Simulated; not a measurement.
# k-point convergence of GW for Al2Se3 (alpha (ferroelectric) quintuple layer)

How dense a mesh does GW need for Al2Se3 (alpha (ferroelectric) quintuple layer), and how does the time grow?

Program: an electronic-structure code. Level of theory: G0W0 on PBE, plane waves, PAW; PAW set soft_1. Results are calculated unless marked as measured.

## Step 1: Starting point

The cell holds 5 atoms: 3 Se and 2 Al. Its edges and angles: a = 3.790 Å, b = 3.790 Å, c = 35.700 Å, α = 90.0°, β = 90.0°, γ = 120.0°. Vacuum lies along c.

The structure was relaxed with PBE. The runs that relaxed it are not among those shown. The Coulomb interaction is cut off across the vacuum.

## Step 2: The 3×3×1 mesh

G0W0 replaces the xc potential by the self-energy, built once from these orbitals. Only a window of levels is corrected, while the sums run over the empty bands that the input names. This step takes PAW set soft_1 files.

Contents of input.yaml:

```yaml
crystal:
  lattice:
    - [3.7897032775, 0.0, 0.0]
    - [-1.8948516388, 3.2819793111, 0.0]
    - [0.0, 0.0, 35.7]
  atoms:
    - { symbol: Se, position: [0.0, 0.0, 0.587686756] }
    - { symbol: Al, position: [0.3333333333, 0.6666666667, 0.5559933346] }
    - { symbol: Se, position: [0.3333333333, 0.6666666667, 0.490792555] }
    - { symbol: Al, position: [0.6666666667, 0.3333333333, 0.4464901811] }
    - { symbol: Se, position: [0.0, 0.0, 0.412313244] }
  periodic: [true, true, false]
kpoints:
  mp_grid: { grid: [3, 3, 1] }
hamiltonian:
  xc: pbe
  pseudopotentials: { kind: paw, paw: { folder: soft_1 } }
scf:
  occupations: { method: fixed }
gw:
  n_empty_bands: 245
  ecut_chi: 39.0
  qp_bands: [v2, c2]
  qp_kpoints: band_edges
  screening: { model: contour_deformation }
```

The run is started by

```console
$ dft run input.yaml --threads 4 --pin off --max-ram 17510MiB --backend cpu --events-out ev --progress --plain --runs-dir out
```

Numbers of over 12 decimals in the logs are rounded to 6 here.

The log of the run:

```text
Engine: dft, aarch64-unknown-linux-gnu
Pseudopotentials: kind: paw
Pseudopotential: Se, paw, valence charge 16, recommended cutoff 420 eV (normal), soft_1/Se.paw
Pseudopotential: Al, paw, valence charge 3, recommended cutoff 420 eV (normal), soft_1/Al.paw
Functional definition: PBE
  parameter kappa = 0.804
  parameter beta = 0.066725
  exchange = pbe_x(kappa = kappa, mu = beta*pi^2/3)
  correlation = pbe_c(beta = beta)
Crystal: 5 atoms, lattice volume = 444.027 Å³
Basis set: ecut = 420 eV, 8687 PW (Γ)
Bands: 33, of which v1, the nominal top of the filled ones, is band 27 counted from 1 (26 counted from 0)
Symmetry: 6 space group operations
Space group: P3m1 (ITA 156), of the structure as read, at distance tolerance 7.6e-5 Å
k-points: 3 of 9 (time reversal used)
Non-local potential: Se, projectors of the file, l = 0: 2, l = 1: 2, l = 2: 3, l = 3: 1
Non-local potential: Al, projectors of the file, l = 0: 2, l = 1: 2, l = 2: 1
PAW form: soft (Blöchl's): semilocal exchange-correlation on the pseudo side does not see the compensation charge
PAW one-centre angular grid: Se, 590 points (default); XC on 64 Gauss nodes
PAW one-centre angular grid: Al, 110 points (default); XC on 64 Gauss nodes
Initial density: superposition of atomic densities (neutral atoms: chi_scale 0, normalization atom)
Initial wavefunctions: pseudopotential atomic-orbital guess
Functional: x = pbe(κ = 0.804, μ = 0.219515), c = pbe(β = 0.066725)
SCF iter   1: F=—  HF=-17486.564192 eV  |F-HF|=—  |Δ(HF+E_count)|=         —  Δρ=1.82e-2  dr2=2.98e0  ethr=3.10e-3  ⟨swp⟩=7.0  Hψ=413  notcnv=0  defer=10
preconditioner: auto → Resta (q_TF=auto, 1.920 Å⁻¹)  ε∞=1.8  [insulator: Δε(μ)=2.889 eV  Ē_g=9.954 eV  n_scr=26 (ndim 8)  ℏωp=8.6 eV  f_vac=0.715  ε∞_Penn≈1.8  vacuum switching on, ρ_ref=7.2e-3 e/Å³]
SCF iter   2: F=—  HF=-17486.231927 eV  |F-HF|=—  |Δ(HF+E_count)|=   3.32e-1  Δρ=9.98e-3  dr2=3.89e0  ethr=3.10e-3  ⟨swp⟩=5.0  Hψ=215  notcnv=0  defer=11
SCF iter   3: F=—  HF=-17486.134912 eV  |F-HF|=—  |Δ(HF+E_count)|=   9.70e-2  Δρ=7.67e-3  dr2=1.87e0  ethr=3.10e-3  ⟨swp⟩=4.0  Hψ=171  notcnv=0  defer=12
SCF iter   4: F=—  HF=-17485.959878 eV  |F-HF|=—  |Δ(HF+E_count)|=   1.75e-1  Δρ=4.26e-3  dr2=4.91e-1  ethr=3.10e-3  ⟨swp⟩=2.3  Hψ=143  notcnv=0  defer=12
SCF iter   5: F=—  HF=-17485.900224 eV  |F-HF|=—  |Δ(HF+E_count)|=   5.97e-2  Δρ=1.03e-3  dr2=1.59e-2  ethr=9.10e-4  ⟨swp⟩=3.3  Hψ=147  notcnv=0  defer=12
SCF iter   6: F=—  HF=-17485.898530 eV  |F-HF|=—  |Δ(HF+E_count)|=   1.69e-3  Δρ=2.47e-4  dr2=6.37e-4  ethr=2.95e-5  ⟨swp⟩=3.7  Hψ=160  notcnv=0  defer=12
SCF iter   7: F=—  HF=-17485.898556 eV  |F-HF|=—  |Δ(HF+E_count)|=   2.63e-5  Δρ=1.09e-4  dr2=6.32e-5  ethr=1.18e-6  ⟨swp⟩=3.0  Hψ=154  notcnv=0  defer=12
SCF iter   8: F=—  HF=-17485.898583 eV  |F-HF|=—  |Δ(HF+E_count)|=   2.70e-5  Δρ=4.98e-5  dr2=1.64e-5  ethr=1.17e-7  ⟨swp⟩=3.0  Hψ=153  notcnv=0  defer=12
SCF iter   9: F=—  HF=-17485.898590 eV  |F-HF|=—  |Δ(HF+E_count)|=   7.21e-6  Δρ=1.53e-5  dr2=1.59e-6  ethr=3.04e-8  ⟨swp⟩=2.7  Hψ=136  notcnv=0  defer=12
SCF iter  10: F=—  HF=-17485.898591 eV  |F-HF|=—  |Δ(HF+E_count)|=   1.22e-6  Δρ=3.81e-6  dr2=1.21e-7  ethr=2.94e-9  ⟨swp⟩=3.0  Hψ=147  notcnv=0  defer=12
SCF iter  11: F=-17485.898591 eV  HF=-17485.898591 eV  |F-HF|=1.30e-9  |Δ(HF+E_count)|=   8.55e-8  Δρ=1.09e-6  dr2=1.39e-8  ethr=1.85e-10  ⟨swp⟩=16.7  Hψ=552  notcnv=0
SCF 1 converged in 11 iterations: F = -17485.898591 eV  dr2 = 1.39e-8
[...]
NSCF: frozen V_eff on 3 k-points
G₀W₀ screening: q 1/3
[... further progress lines ...]
NSCF: frozen V_eff on 1 k-points
SCF converged after 11 iterations
Free energy (F): -17485.898591 eV
Harris-Foulkes:  -17485.898591 eV  (|F-HF|=1.30e-9)
Internal energy: -17485.898591 eV  (E = F + TS)
E sigma→0 (E₀):  -17485.898591 eV
Fermi energy:    -5.615779 eV
--- Per-component energies (eV) ---
  E_band       = -1829.737912
  E_kinetic    = 380.690419
  E_local      = -135917.771822  (includes V_loc(G=0)·N_el)
  E_nonlocal   = -1045.298804
  E_hartree    = 67827.094011
  E_xc         = -331.823617
  E_vxc        = -330.966551  (∫ρ·V_xc dr)
  E_paw        = -7328.317854  (= ΣΔE_a)
  E_vpaw       = -570.578250  (= ΣTr[D̂ρ^β])
  E_aug_tail   = -0.001101  (compensation charges beyond the density's cutoff)
  E_ewald      = 58929.530177
  E_smearing   = -0.000000  (= −TS)
  E_closure    = 0.000000  (closes the sum)
  Σ components = -17485.898591   (vs F -17485.898591, Δ=0.00e0)
--- Band table (eV) ---
  k-point 0: bands = [... 23 lower, -5.9690, -5.9690, -5.6158, -5.6158, -3.8217, -2.5367 (-2.5367°), -1.5957 (-1.5959°), -1.2559, ... 2 higher]
  k-point 1: bands = [... 23 lower, -7.5931, -7.2090, -6.3335, -5.7956, -3.5492, -2.8994, -2.2144, -0.8395 (-0.8395°), ... 2 higher]
  k-point 2: bands = [... 23 lower, -8.2177, -8.0594, -7.4361, -5.8743, -3.3151, -2.3091, -0.8120, -0.6842, ... 2 higher]
  ° read free of the cell's end (the report's vacuum.weakly_bound_levels)
--- G₀W₀: contour deformation, 6 samples at zero and on the imaginary axis and 1 off it, 9 q-points, 245 empty bands' worth ---
  eigenvalues of the whole cell's RPA ε∞ on this k-mesh (on a slab, of 1 + 4πα/V) = 1.2177, 3.6525, 3.6525; static W/v taken at q = 0 is 0.427436
  bands read: the sum over 272 bands ends inside a degenerate multiplet in 1 slot, whose members it reads at an even weight; the widest, k=0: bands 272 to 273 (counted from 1) at 1/2 each
  gw.qp_kpoints: band_edges: 3 of 3 stored k-points solved, in 1 pass; an edge of the gap read off the rows below is read off those points alone
    ik  band        ε_KS         Σx   Σc(E_QP)       V_xc       Z   E_QP_lin       E_QP  E_QP is
     0    26     -5.6158   -17.7623     2.4660   -15.0033  0.7477    -5.9108    -5.9088  root
     0    27     -5.6158   -17.7623     2.4660   -15.0033  0.7477    -5.9108    -5.9088  root
     0    28     -3.8217    -8.5153    -3.4805   -12.6833  0.7707    -3.1232    -3.1343  root
     0    29     -2.5367    -8.0018    -3.6974   -12.4021  0.7678    -1.8221    -1.8338  root
     1    26     -6.3335   -16.3460     2.3046   -13.7494  0.7350    -6.6280    -6.6254  root
     1    27     -5.7956   -17.4166     2.3890   -14.7537  0.7491    -6.0713    -6.0695  root
     1    28     -3.5492    -6.7679    -3.5835   -10.9106  0.7678    -2.9828    -2.9900  root
     1    29     -2.8994    -7.4201    -3.5788   -11.6381  0.7667    -2.2504    -2.2602  root
     2    26     -7.4361   -16.5808     2.4411   -13.8340  0.7211    -7.7377    -7.7419  root
     2    27     -5.8743   -16.7282     2.3065   -14.1368  0.7422    -6.1614    -6.1593  root
     2    28     -3.3151    -6.5383    -3.4166   -10.4011  0.7702    -2.8648    -2.8690  root
     2    29     -2.3091    -8.2817    -3.5141   -12.5060  0.7644    -1.5860    -1.5989  root
```

It took 32 s on 4 threads of Arm Neoverse V1, shared host; peak memory 2 GiB; 2 min of CPU time.

This step gave:

- bands summed: 272
- plane waves in the screening matrix: 211
- q-points in the mesh: 9
- G0W0 gap on the mesh: 2.774 eV
- k of the valence top: 0, 0, 0
- k of the conduction bottom: 0, 0, 0
- starting gap on the mesh: 1.794 eV
- Z at the valence top: 0.7477
- Z at the conduction bottom: 0.7707
- least direct G0W0 gap on the computed points: 2.774 eV

The gap on the mesh goes from 1.79 eV to 2.77 eV, a correction of +0.98 eV. Between the two edge states, bare exchange in place of the xc potential would open the gap by 6.93 eV, and correlation takes back 5.95 eV.

## Step 3: The 6×6×1 mesh

A second mesh at equal bands and cutoff isolates the sampling error.

input.yaml, as its differences from that of step 2:

```diff
@@ -13,3 +13,3 @@
 kpoints:
-  mp_grid: { grid: [3, 3, 1] }
+  mp_grid: { grid: [6, 6, 1] }
 hamiltonian:
```

The log of the run:

```text
[...]
Crystal: 5 atoms, lattice volume = 444.027 Å³
Basis set: ecut = 420 eV, 8687 PW (Γ)
Bands: 33, of which v1, the nominal top of the filled ones, is band 27 counted from 1 (26 counted from 0)
Symmetry: 6 space group operations
[...]
k-points: 7 of 36 (time reversal used)
[...]
SCF iter   1: F=—  HF=-17486.974191 eV  |F-HF|=—  |Δ(HF+E_count)|=         —  Δρ=1.73e-2  dr2=2.75e0  ethr=3.10e-3  ⟨swp⟩=7.1  Hψ=964  notcnv=0  defer=26
[...]
SCF iter  10: F=-17486.375425 eV  HF=-17486.375425 eV  |F-HF|=3.41e-8  |Δ(HF+E_count)|=   1.91e-7  Δρ=2.72e-6  dr2=9.09e-8  ethr=1.85e-10  ⟨swp⟩=17.7  Hψ=1479  notcnv=0
SCF 1 converged in 10 iterations: F = -17486.375425 eV  dr2 = 9.09e-8
[...]
NSCF: frozen V_eff on 7 k-points
G₀W₀ screening: q 1/7
[... further progress lines ...]
SCF converged after 10 iterations
Free energy (F): -17486.375425 eV
[...]
0    26     -5.6886   -17.4366     2.0330   -15.0040  0.7629    -6.0913    -6.0882  root
     0    27     -5.6886   -17.4366     2.0330   -15.0040  0.7629    -6.0913    -6.0882  root
     0    28     -3.8822    -8.7410    -3.0878   -12.7205  0.7904    -2.9763    -2.9906  root
     0    29     -2.5870    -8.3026    -3.2791   -12.4465  0.7874    -1.7077    -1.7222  root
     1    26     -6.3265   -16.5831     2.2037   -13.8571  0.7511    -6.8557    -6.8488  root
     1    27     -5.6275   -17.4410     2.0029   -15.0487  0.7654    -6.0197    -6.0169  root
     1    28     -2.9628    -8.2864    -3.3093   -12.5141  0.7820    -2.0261    -2.0443  root
     1    29     -2.1681    -7.7002    -3.4212   -11.9719  0.7758    -1.3006    -1.3175  root
[...]
6    26     -7.5077   -16.7192     2.3507   -13.8469  0.7371    -8.0376    -8.0292  root
     6    27     -5.9436   -16.8305     2.1800   -14.1532  0.7517    -6.4469    -6.4409  root
     6    28     -3.3622    -6.5218    -3.2364   -10.4176  0.7820    -2.6949    -2.7029  root
     6    29     -2.3642    -8.1669    -3.4123   -12.5262  0.7749    -1.3958    -1.4172  root
[key lines of the parts left out:]
Fermi energy:    -5.627485 eV
```

Wall time 2 min (4 threads); peak memory 2.7 GiB.

Numbers from this step:

```
bands summed                                 : 272
plane waves in the screening matrix          : 211
q-points in the mesh                         : 36
G0W0 gap on the mesh                         : 2.800 eV
k of the valence top                         : 0, 0.1667, 0
k of the conduction bottom                   : 0, -0.5, 0
starting gap on the mesh                     : 1.702 eV
Z at the valence top                         : 0.7654
Z at the conduction bottom                   : 0.7861
least direct G0W0 gap on the computed points : 3.098 eV
```

Against the run with 3×3×1 mesh, 245 empty bands, screening to 39 eV, PAW set soft_1 files, the gap moves by +0.03 eV, while the start moved by −0.09 eV. A band edge is found at another k point on this mesh.

## Step 4: The 9×9×1 mesh

input.yaml, as its differences from that of step 3:

```diff
@@ -13,3 +13,3 @@
 kpoints:
-  mp_grid: { grid: [6, 6, 1] }
+  mp_grid: { grid: [9, 9, 1] }
 hamiltonian:
```

The log of the run:

```text
[...]
Crystal: 5 atoms, lattice volume = 444.027 Å³
Basis set: ecut = 420 eV, 8687 PW (Γ)
Bands: 33, of which v1, the nominal top of the filled ones, is band 27 counted from 1 (26 counted from 0)
Symmetry: 6 space group operations
[...]
k-points: 12 of 81 (time reversal used)
[...]
1    29     -2.0828    -8.3924    -3.3396   -12.6465  0.7814    -1.1508    -1.1684  root
[...]
11    26     -7.5112   -16.7302     2.3401   -13.8476  0.7393    -8.0630    -8.0537  root
    11    27     -5.9469   -16.8384     2.1665   -14.1539  0.7537    -6.4711    -6.4649  root
    11    28     -3.3646    -6.5196    -3.2160   -10.4182  0.7845    -2.6740    -2.6820  root
    11    29     -2.3667    -8.1556    -3.3979   -12.5270  0.7771    -1.3720    -1.3932  root
[key lines of the parts left out:]
SCF converged after 11 iterations
Free energy (F): -17486.384246 eV
Fermi energy:    -5.614962 eV
```

Run time: 7 min. Hardware: 4 threads; peak memory 2.8 GiB.

This step gave:

```yaml
bands_summed: 272
plane_waves_in_the_screening_matrix: 211
g0w0_gap_on_the_mesh: 2.849 eV
k_of_the_valence_top: 0, 0.1111, 0
k_of_the_conduction_bottom: 0, 0.4444, 0
starting_gap_on_the_mesh: 1.722 eV
least_direct_g0w0_gap_on_the_computed_points: 3.123 eV
```

Against the run with 6×6×1 mesh, 245 empty bands, screening to 39 eV, PAW set soft_1 files, the gap moves by +0.05 eV. A band edge is found at another k point on this mesh.

## Step 5: The meshes together

Times are wall times on 4 threads of Arm Neoverse V1, shared host, good to a factor of about two.

```tsv
mesh	points	irreducible	start (eV)	G0W0 (eV)	shift (eV)	mean of 1 + 4πα/V (set by the cell height)	time
3×3×1	9	3	1.794	2.774	+0.980	2.84	32 s
6×6×1	36	7	1.702	2.800	+1.098	2.17	2 min
9×9×1	81	12	1.722	2.849	+1.128	2.10	7 min
```

## Step 6: Outcome

```json
{
 "3×3×1": "2.774 eV (shift +0.980)",
 "6×6×1": "2.800 eV (shift +1.098)",
 "9×9×1": "2.849 eV (shift +1.128)",
 "settings": "PBE start, 245 empty bands, 39 eV"
}
```

**Reading.** The shift is +0.98 eV on 3×3×1 and +1.13 eV on 9×9×1. On 9×9×1 the edges lie at (0.000, 0.111, 0.000) and (0.000, 0.444, 0.000), on 6×6×1 at (0.000, 0.167, 0.000) and (0.000, 0.500, 0.000), so these two shifts belong to different pairs of states. The mean of 1 + 4πα/V (set by the cell height) ranges from 2.10 to 2.84 and ends at 2.10; the coarsest mesh overstates it. The starting gap changes too, by 0.09 eV, since the meshes hold different points and converge the density differently. From 9 to 81 points the time grows 13-fold. Bands and cutoff are modest here, so the values stand off the basis limit. Mesh or cutoff lie under what a gap needs, so these runs test behaviour and cost; their gaps are not to be quoted. The mesh in the plane is coarse for a sheet; gap and any exciton binding can still move on denser ones. The many-body steps are scalar-relativistic: spin-orbit coupling is not in them.

[Paths, hosts, dates, memory and timing lines, banners, echoed tables and standing remarks are left out of the program output.]

[Logs are printed without paths, hosts, clocks, repeated set-up lines and the standing remarks that a program may print on its own settings, such as how far it seeks lower states.]

[Runs of the session that timed out or met a known fault of the program may be left out.]

[Cells called generated may have been cut or substituted from an entry of the Crystallography Open Database or the Materials Project.]

[Hosts, paths, dates, database ids (printed as entryN), source tags and the programs' standing remarks are cut or masked in the printed files.]
